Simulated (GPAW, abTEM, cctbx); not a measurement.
# CdSiP2: the scripts behind a bonding study

Short scripts, each with its output. The structure was built from the chalcopyrite structure type, with a starting volume within about 10 % of a database entry's, and then relaxed; it need not be the stable form.

**1. Relax the structure**

```text
cell
1.0
     5.391333387    0.000000000    0.000000000
     0.000000000    5.391333387    0.000000000
    -2.695666694   -2.695666694    5.310463386
P Cd Si
4 2 2
Direct
0.625000000 0.130000000 0.750000000
0.125000000 0.620000000 0.750000000
0.380000000 0.375000000 0.250000000
0.870000000 0.875000000 0.250000000
0.000000000 0.000000000 0.000000000
0.250000000 0.750000000 0.500000000
0.500000000 0.500000000 0.000000000
0.750000000 0.250000000 0.500000000
```

```python
from ase.constraints import FixSymmetry
from ase.filters import FrechetCellFilter
from ase.io import read, write
from ase.optimize import BFGS
from ase.parallel import parprint
from gpaw import GPAW, PW, FermiDirac

atoms = read("start.vasp")
atoms.set_constraint(FixSymmetry(atoms))
atoms.calc = GPAW(mode=PW(570), xc="PBE", kpts={"size": (3, 3, 3), "gamma": True},
                 occupations=FermiDirac(0.05), maxiter=120, symmetry={"tolerance": 1e-5}, txt="relax.txt")
BFGS(FrechetCellFilter(atoms), maxstep=0.15).run(fmax=0.03, steps=40)
parprint("cell  %.4f %.4f %.4f  %.2f %.2f %.2f" % tuple(atoms.cell.cellpar()))
parprint("volume %.3f A^3, largest force %.3f eV/A, largest stress %.2f GPa" % (atoms.get_volume(), abs(atoms.get_forces()).max(), 160.218 * abs(atoms.get_stress()).max()))
atoms.set_constraint()
write("relaxed.vasp", atoms, direct=True)
```

```console
$ OMP_NUM_THREADS=1 mpirun -n 4 gpaw python run.py > gpaw.log
```

```text
gpts.py:43: UserWarning: Initial realspace grid (30,30,36) inconsistent with symmetries.
gpts.py:43: UserWarning: Initial realspace grid (30,30,36) inconsistent with symmetries.
gpts.py:43: UserWarning: Initial realspace grid (30,30,36) inconsistent with symmetries.
gpts.py:43: UserWarning: Initial realspace grid (30,30,36) inconsistent with symmetries.
gpts.py:70: UserWarning: Using symmetrized grid: (36,36,36).
gpts.py:70: UserWarning: Using symmetrized grid: (36,36,36).
gpts.py:70: UserWarning: Using symmetrized grid: (36,36,36).
gpts.py:70: UserWarning: Using symmetrized grid: (36,36,36).
            Step        Energy          fmax
BFGS:    0      -33.980696        2.950398
gpts.py:43: UserWarning: Initial realspace grid (30,30,40) inconsistent with symmetries.
gpts.py:43: UserWarning: Initial realspace grid (30,30,40) inconsistent with symmetries.
gpts.py:43: UserWarning: Initial realspace grid (30,30,40) inconsistent with symmetries.
gpts.py:43: UserWarning: Initial realspace grid (30,30,40) inconsistent with symmetries.
gpts.py:70: UserWarning: Using symmetrized grid: (40,40,40).
gpts.py:70: UserWarning: Using symmetrized grid: (40,40,40).
gpts.py:70: UserWarning: Using symmetrized grid: (40,40,40).
gpts.py:70: UserWarning: Using symmetrized grid: (40,40,40).
BFGS:    1      -34.515986        2.291497
gpts.py:43: UserWarning: Initial realspace grid (32,32,40) inconsistent with symmetries.
gpts.py:43: UserWarning: Initial realspace grid (32,32,40) inconsistent with symmetries.
gpts.py:43: UserWarning: Initial realspace grid (32,32,40) inconsistent with symmetries.
gpts.py:43: UserWarning: Initial realspace grid (32,32,40) inconsistent with symmetries.
BFGS:    2      -35.505206        0.987179
BFGS:    3      -35.571300        0.872222
BFGS:    4      -35.626161        0.716980
BFGS:    5      -35.704671        0.518908
BFGS:    6      -35.763118        0.351897
BFGS:    7      -35.785385        0.282004
BFGS:    8      -35.789939        0.267700
BFGS:    9      -35.791568        0.245258
BFGS:   10      -35.795076        0.199578
BFGS:   11      -35.802229        0.148338
BFGS:   12      -35.813491        0.165152
BFGS:   13      -35.824701        0.110485
BFGS:   14      -35.828579        0.034497
BFGS:   15      -35.829085        0.008762
cell  5.7283 5.7283 6.6537  115.50 115.50 90.00
volume 173.215 A^3, largest force 0.003 eV/A, largest stress 0.06 GPa
```

Time: 2.1 min on 4 cores of Intel(R) Xeon(R) CPU @ 2.60GHz (Ice Lake) (shared host), peak memory 1.2 GiB.

**2. Build the all-electron density and subtract free atoms**

```text
cell
1.0
     5.728346510    0.000000000    0.000000000
     0.000000000    5.728346510    0.000000000
    -2.864173255   -2.864173255    5.278690045
Cd P Si
2 4 2
Direct
0.250000000 0.750000000 0.500000000
0.000000000 0.000000000 0.000000000
0.830195950 0.375000000 0.250000000
0.419804050 0.875000000 0.250000000
0.125000000 0.169804050 0.750000000
0.625000000 0.580195950 0.750000000
0.750000000 0.250000000 0.500000000
0.500000000 0.500000000 0.000000000
```

```python
import numpy as np
from ase.io import read
from ase.units import Bohr
from gpaw import GPAW, PW, FermiDirac
from gpaw.calculator import GPAW as OldGPAW
from gpaw.mpi import serial_comm, world
from scipy.special import erfc
from scipy.spatial import cKDTree

atoms = read("cell.vasp")
atoms.calc = GPAW(mode=PW(450), xc="PBE", kpts={"size": (4, 4, 4), "gamma": True},
                 occupations=FermiDirac(0.05), maxiter=120, symmetry={"tolerance": 1e-5}, txt="scf.txt")
atoms.get_potential_energy()
rho = atoms.calc.get_all_electron_density(gridrefinement=2)
moments = atoms.get_magnetic_moments() if atoms.calc.get_number_of_spins() == 2 else np.zeros(len(atoms))
total = atoms.get_magnetic_moment() if moments.any() else 0.0
if world.rank == 0:
    free = OldGPAW(mode=PW(450), xc="PBE", txt=None, communicator=serial_comm)
    neutral = atoms.copy()
    neutral.set_initial_magnetic_moments(None)
    free.initialize(neutral)
    free.set_positions(neutral)
    drho = rho - free.get_all_electron_density(gridrefinement=2)
    # GPAW starts from confined atoms: exchange their smooth part for that of the datasets' free atoms
    h = np.stack(np.meshgrid(*[np.fft.fftfreq(n, 1 / n) for n in drho.shape], indexing="ij"), -1)
    gabs = np.linalg.norm(h @ atoms.cell.reciprocal(), axis=-1)
    tails = np.fft.fftn(free.get_pseudo_density(gridrefinement=2))
    g, form, v0 = np.linspace(0, gabs.max(), 1500), {}, 0
    for e in set(atoms.symbols):
        idx = atoms.symbols.search(e)
        d = free.setups[idx[0]].data
        r, w = d.rgd.r_g * Bohr, d.rgd.r_g**2 * d.rgd.dr_g
        j0 = np.sinc(2 * g[:, None] * r)
        smooth = sum(f * p**2 for f, p in zip(d.f_j, d.phit_jg)) + np.sqrt(4 * np.pi) * d.nct_g
        full = sum(f * p**2 for f, p in zip(d.f_j, d.phi_jg)) + np.sqrt(4 * np.pi) * d.nc_g
        phase = sum(np.exp(-2j * np.pi * h @ s) for s in atoms.get_scaled_positions()[idx])
        tails -= np.interp(gabs, g, j0 @ (smooth * w)) * phase * drho.size / atoms.get_volume()
        form[e] = j0 @ (full * w)
        v0 += 2 * np.pi / 3 * 14.3996 * (full * w * r**2).sum() * len(idx)  # V A^3
    tails *= 0.5 * erfc((gabs - 1.8) / 0.25)  # the tails differ at long wavelengths alone
    drho += np.fft.ifftn(tails).real  # crystal minus superposed spherical free atoms
    np.save("drho.npy", drho)
    dv = atoms.get_volume() / drho.size
    print("grid", drho.shape, " electrons %.3f" % (rho.sum() * dv), " moved by bonding %.3f e" % (abs(drho).sum() * dv / 2))
    pts = np.indices(drho.shape).reshape(3, -1).T / drho.shape @ atoms.cell
    shifts = (np.indices((3, 3, 3)).reshape(3, -1).T - 1) @ atoms.cell
    images = (atoms.positions[None] + shifts[:, None]).reshape(-1, 3)
    dist, idx = cKDTree(images).query(pts, k=4)
    out = drho.ravel()[dist[:, 0] > 0.5]
    print("deformation density beyond 0.5 A of the nuclei: max %.3f, min %.3f e/A^3" % (out.max(), out.min()))
    tie = dist < dist[:, :1] + 1e-4
    q = -np.bincount((idx % len(atoms))[tie], (drho.ravel()[:, None] / tie.sum(1, keepdims=True) * tie)[tie], len(atoms)) * dv
    print("atom        x       y       z   Voronoi charge  moment")
    for a, s, c, m in zip(atoms, atoms.get_scaled_positions(), q, moments):
        print("%-2s%-3d %7.4f %7.4f %7.4f %10.3f %10.2f" % (a.symbol, a.index + 1, *s, c, m))
    np.savez("free.npz", g=g, **form)
    print("mean inner potential of superposed free atoms %.3f V" % (v0 / atoms.get_volume()))
    print("total magnetic moment %.3f muB" % total)
```

```console
$ OMP_NUM_THREADS=1 mpirun -n 4 gpaw python run.py > gpaw.log
```

```text
gpts.py:43: UserWarning: Initial realspace grid (30,30,35) inconsistent with symmetries.
gpts.py:43: UserWarning: Initial realspace grid (30,30,35) inconsistent with symmetries.
gpts.py:43: UserWarning: Initial realspace grid (30,30,35) inconsistent with symmetries.
gpts.py:43: UserWarning: Initial realspace grid (30,30,35) inconsistent with symmetries.
gpts.py:70: UserWarning: Using symmetrized grid: (35,35,35).
gpts.py:70: UserWarning: Using symmetrized grid: (35,35,35).
gpts.py:70: UserWarning: Using symmetrized grid: (35,35,35).
gpts.py:70: UserWarning: Using symmetrized grid: (35,35,35).
grid (70, 70, 70)  electrons 184.000  moved by bonding 2.028 e
deformation density beyond 0.5 A of the nuclei: max 0.201, min -0.111 e/A^3
atom        x       y       z   Voronoi charge  moment
Cd1    0.2500  0.7500  0.5000      0.306       0.00
Cd2    0.0000  0.0000  0.0000      0.306       0.00
P 3    0.8302  0.3750  0.2500     -0.219       0.00
P 4    0.4198  0.8750  0.2500     -0.219       0.00
P 5    0.1250  0.1698  0.7500     -0.219       0.00
P 6    0.6250  0.5802  0.7500     -0.219       0.00
Si7    0.7500  0.2500  0.5000      0.132       0.00
Si8    0.5000  0.5000  0.0000      0.132       0.00
mean inner potential of superposed free atoms 14.208 V
total magnetic moment 0.000 muB
```

Time: 20 s.

**3. Fourier-transform the difference**

```python
from cctbx import adptbx, crystal, miller, xray
from cctbx.eltbx import tiny_pse
import numpy as np

cs = crystal.symmetry(unit_cell=(5.7283, 5.7283, 10.5574, 90, 90, 90), space_group_symbol='Hall: I -4 2bw')  # I-42d
atoms = [  # label, site, U (iso, or U11 U22 U33 U12 U13 U23 in A^2), occupancy
    ("Cd1", (0, 0.5, 0.25), 0.0000, 1),
    ("P1", (0.7052, 0.25, 0.125), 0.0000, 1),
    ("Si1", (0.5, 0, 0.25), 0.0000, 1),
]
xs = xray.structure(crystal_symmetry=cs)
for label, site, u, occ in atoms:
    u = adptbx.u_cif_as_u_star(cs.unit_cell(), u) if isinstance(u, tuple) else u
    xs.add_scatterer(xray.scatterer(label, site=site, u=u, occupancy=occ))
xs.scattering_type_registry(table="wk1995")
drho = np.load("drho.npy")
T = np.array([[1, 0, 0], [0, 1, 0], [1, 1, 2]])  # conventional axes in terms of the primitive ones
dF = np.fft.ifftn(drho) * 346.42938  # electrons a conventional cell, indexed by primitive hkl
ms = miller.build_set(cs, anomalous_flag=False, d_min=0.9).sort("resolution")
iam = ms.structure_factors_from_scatterers(xs, algorithm="direct").f_calc()
p1 = xs.expand_to_p1()
z = np.array([tiny_pse.table(sc.scattering_type).atomic_number() for sc in p1.scatterers()])
x = np.array(p1.sites_frac())
free = np.load("free.npz")
print("static structure factors of the conventional cell: F in electrons, V (Mott-Bethe) in volts")
print("   h  k  l      d  |F| table  |F| free   |F| DFT   change   |V| free  |V| DFT  change %")
for h, d, table in list(zip(ms.indices(), ms.d_spacings().data(), iam.data()))[:16]:
    df = dF[tuple(np.rint(np.linalg.solve(T, h)).astype(int))]
    phase = np.exp(2j * np.pi * x @ h)
    f = sum(np.interp(1 / d, free["g"], free[sc.scattering_type]) * p for sc, p in zip(p1.scatterers(), phase))
    fz = (z * phase).sum()
    c = 14.3996 * d * d / (np.pi * cs.unit_cell().volume())
    v0, v1 = abs(fz - f) * c, abs(fz - f - df) * c
    print("%4d%3d%3d %7.4f %9.3f %9.3f %9.3f %8.3f %9.3f %8.3f %8s" % (h + (d, abs(table), abs(f), abs(f + df), abs(f + df) - abs(f), v0, v1, "%.1f" % (100 * (v1 / v0 - 1)) if v0 > 0.02 else "-")))
```

```console
$ python run.py
```

```text
static structure factors of the conventional cell: F in electrons, V (Mott-Bethe) in volts
   h  k  l      d  |F| table  |F| free   |F| DFT   change   |V| free  |V| DFT  change %
   1  0  1  5.0349    77.812    77.860    77.378   -0.482     0.550    0.712     29.4
   1  1  2  3.2135   226.714   226.876   227.440    0.564     6.481    6.369     -1.7
   1  0  3  2.9985    98.822    98.726    98.793    0.067     1.678    1.670     -0.5
   2  0  0  2.8641   121.731   121.572   120.530   -1.043     1.703    1.816      6.6
   0  0  4  2.6393   113.154   112.912   112.195   -0.717     1.391    1.457      4.8
   2  0  2  2.5175     6.395     6.409     6.458    0.049     0.239    0.235     -1.7
   2  1  1  2.4895    96.643    96.504    96.324   -0.180     1.751    1.758      0.4
   2  1  3  2.0711    70.261    70.079    69.847   -0.233     0.970    0.983      1.3
   2  2  0  2.0253   243.868   243.749   243.195   -0.554     5.738    5.768      0.5
   1  0  5  1.9812    86.817    86.658    86.505   -0.152     1.359    1.367      0.6
   2  0  4  1.9409   245.293   245.159   244.653   -0.506     5.661    5.686      0.4
   3  0  1  1.8789   101.959   101.832   101.744   -0.087     1.831    1.835      0.2
   3  1  0  1.8114    10.586    10.597    10.579   -0.019     0.312    0.313      0.3
   3  1  2  1.7134   177.308   177.104   176.369   -0.736     3.496    3.528      0.9
   3  0  3  1.6783    45.219    45.089    45.608    0.519     0.232    0.212     -8.3
   2  1  5  1.6294    63.177    63.078    63.566    0.488     0.829    0.819     -1.1
```

Time: 0.3 s on 1 core of Intel(R) Xeon(R) CPU @ 2.60GHz (Ice Lake) (shared host), peak memory 0.08 GiB.

**4. Scan a probe**

```python
import abtem
import numpy as np
from ase.build import make_supercell
from ase.io import read

abtem.config.set({"dask.lazy": False, "fft": "fftw", "diagnostics.progress_bar": False})
M = [[0, 1, 0], [1, 1, 2], [1, 0, 0]]  # rows: x, y and beam direction in the primitive cell's axes
unit = make_supercell(read("cell.vasp"), M)
unit.set_cell(list(unit.cell.lengths()) + [90, 90, 90], scale_atoms=True)
unit.positions[:, 2] += 0.7160  # keeps atomic planes off the slice boundaries
unit.wrap()
slab = unit * (3, 2, 4)
print(slab.get_chemical_formula(), "| box %.2f x %.2f x %.2f A" % tuple(slab.cell.lengths()))

# change of the potential by bonding, from the DFT deformation density (Poisson's equation term by term)
drho = np.load("drho.npy")
prim = read("cell.vasp")
h = np.stack(np.meshgrid(*[np.fft.fftfreq(n, 1 / n) for n in drho.shape], indexing="ij"), -1).reshape(-1, 3).astype(int)
g2 = ((h @ prim.cell.reciprocal()) ** 2).sum(1)
keep = (g2 > 0) & (g2 < 2.5**2)
shape = (41, 76, 32)
vg = np.zeros(shape, complex)
hm = h[keep] @ np.array(M).T
move = np.exp(-2j * np.pi * hm[:, 2] * (0.7160 / unit.cell[2, 2] - 0.5 / shape[2]))  # the same shift, sampled at mid-points
vg[tuple(hm.T % np.array(shape)[:, None])] = -14.3996 / np.pi * (np.fft.fftn(drho).ravel() / drho.size)[keep] / g2[keep] * move
dV = np.fft.ifftn(vg).real * vg.size
dV = dV.reshape(41, 76, 4, 8).mean(3) * unit.cell[2, 2] / 4  # V A, projected in each slice
dV = np.tile(dV.transpose(2, 0, 1), (4, 3, 2))


def build(atoms):
    p = abtem.Potential(atoms, gpts=(123, 152), slice_thickness=[slab.cell[2, 2] / 16] * 16,
                        parametrization="lobato", projection="infinite", exit_planes=8).build()
    p.array[:] += BONDING * dV
    return p


sigmas = {'Cd': 0.058, 'P': 0.07, 'Si': 0.071}  # r.m.s. displacement along each axis, A
u = np.array([sigmas[s] for s in slab.symbols])[:, None]
rng = np.random.default_rng(346)


def potentials():
    for _ in range(2):  # frozen phonons, one configuration at a time
        atoms = slab.copy()
        atoms.positions += u * rng.standard_normal((len(atoms), 3))
        atoms.wrap()
        yield build(atoms)


for label, BONDING in (("IAM", 0.0), ("DFT", 1.0)):
    print("=====", label)
    rng = np.random.default_rng(346)  # the same displacements for both
    potential = build(slab)
    print("grid", potential.gpts, "slices", potential.num_slices)
    thickness = potential.exit_thicknesses
    probe = abtem.Probe(energy=100000, semiangle_cutoff=18)
    probe.grid.match(potential)
    print("wavelength %.5f A, largest angle on the grid %.0f mrad" % (probe.wavelength, min(probe.cutoff_angles)))
    detectors = {"ABF": (9, 18), "BF": (0, 9), "LAADF": (22, 58)}  # mrad
    columns = [  # name, x, y (A)
        ("Cd", 2.864, 2.639),
        ("P", 1.432, 1.320),
        ("P_b", 4.553, 3.959),
        ("Si", 0.000, 2.639),
        ("void", 2.625, 3.959),
    ]
    scan = abtem.GridScan(start=(0.0000, 0.0000), end=(5.7283, 10.5574), gpts=(12, 22), endpoint=False)
    dets = [abtem.AnnularDetector(*v) for v in detectors.values()] + [abtem.PixelatedDetector(max_angle=27)]
    runs = [probe.scan(p, scan=scan, detectors=dets, max_batch=32) for p in potentials()]
    out = [sum(x[1:], x[0]) / len(x) for x in zip(*runs)]
    images = dict(zip(detectors, out))
    images["iCOM"] = out[-1].center_of_mass().integrate_gradient()
    np.save(label + "_pacbed.npy", out[-1].array.mean(axis=(1, 2)))
    print("PACBED pixel %.3f x %.3f mrad" % out[-1].angular_sampling)
    for name, im in images.items():
        im = im.interpolate(sampling=0.1, boundary="periodic").gaussian_filter(0.35)
        np.save(label + "_" + name + ".npy", im.array)
        print(name, "signal at the columns" + (", fraction of the beam" if name in detectors else ""))
        print("  t (A)     mean" + "".join("%10s" % c[0][:9] for c in columns))
        for t, a in list(zip(thickness, im.array))[1:]:
            at = [a[round((x - 0.0000) / im.sampling[0]) % a.shape[0], round((y - 0.0000) / im.sampling[1]) % a.shape[1]] for _, x, y in columns]
            print("%7.1f %8.5f" % (t, a.mean()) + "".join("%10.5f" % v for v in at))
```

```console
$ python run.py
```

```text
Cd96P192Si96 | box 17.19 x 21.11 x 22.91 A
===== IAM
grid (123, 152) slices 16
wavelength 0.03701 A, largest angle on the grid 88 mrad
PACBED pixel 2.154 x 1.753 mrad
ABF signal at the columns, fraction of the beam
  t (A)     mean        Cd         P       P_b        Si      void
   11.5  0.71357   0.65028   0.70959   0.71170   0.71607   0.72055
   22.9  0.67583   0.48891   0.66410   0.67080   0.68083   0.69667
BF signal at the columns, fraction of the beam
  t (A)     mean        Cd         P       P_b        Si      void
   11.5  0.25161   0.22450   0.25782   0.25744   0.25605   0.25413
   22.9  0.23649   0.15968   0.25590   0.25543   0.25131   0.24255
LAADF signal at the columns, fraction of the beam
  t (A)     mean        Cd         P       P_b        Si      void
   11.5  0.01953   0.08783   0.01887   0.01732   0.01476   0.01176
   22.9  0.05833   0.24337   0.05679   0.05029   0.04643   0.03699
iCOM signal at the columns
  t (A)     mean        Cd         P       P_b        Si      void
   11.5  0.02390   0.04355   0.02930   0.02884   0.02861   0.01558
   22.9  0.02390   0.05781   0.03345   0.03461   0.03426   0.00643
===== DFT
grid (123, 152) slices 16
wavelength 0.03701 A, largest angle on the grid 88 mrad
PACBED pixel 2.154 x 1.753 mrad
ABF signal at the columns, fraction of the beam
  t (A)     mean        Cd         P       P_b        Si      void
   11.5  0.71346   0.64966   0.70960   0.71178   0.71590   0.72050
   22.9  0.67547   0.48707   0.66413   0.67111   0.68025   0.69650
BF signal at the columns, fraction of the beam
  t (A)     mean        Cd         P       P_b        Si      void
   11.5  0.25158   0.22445   0.25779   0.25740   0.25599   0.25418
   22.9  0.23638   0.15952   0.25583   0.25530   0.25108   0.24273
LAADF signal at the columns, fraction of the beam
  t (A)     mean        Cd         P       P_b        Si      void
   11.5  0.01963   0.08818   0.01891   0.01733   0.01496   0.01180
   22.9  0.05867   0.24440   0.05689   0.05030   0.04713   0.03716
iCOM signal at the columns
  t (A)     mean        Cd         P       P_b        Si      void
   11.5  0.02268   0.04311   0.02787   0.02723   0.02718   0.01513
   22.9  0.02268   0.05811   0.03184   0.03261   0.03263   0.00664
```

Time: 29 s.

[Outputs are excerpts: Python notices, other lines and further rows are left out; steps that failed or that the build refused (PBEsol, TPSS) are not shown.]

[Logs are printed without paths, hosts, clocks, repeated set-up lines and the standing remarks that a program may print on its own settings, such as how far it seeks lower states.]
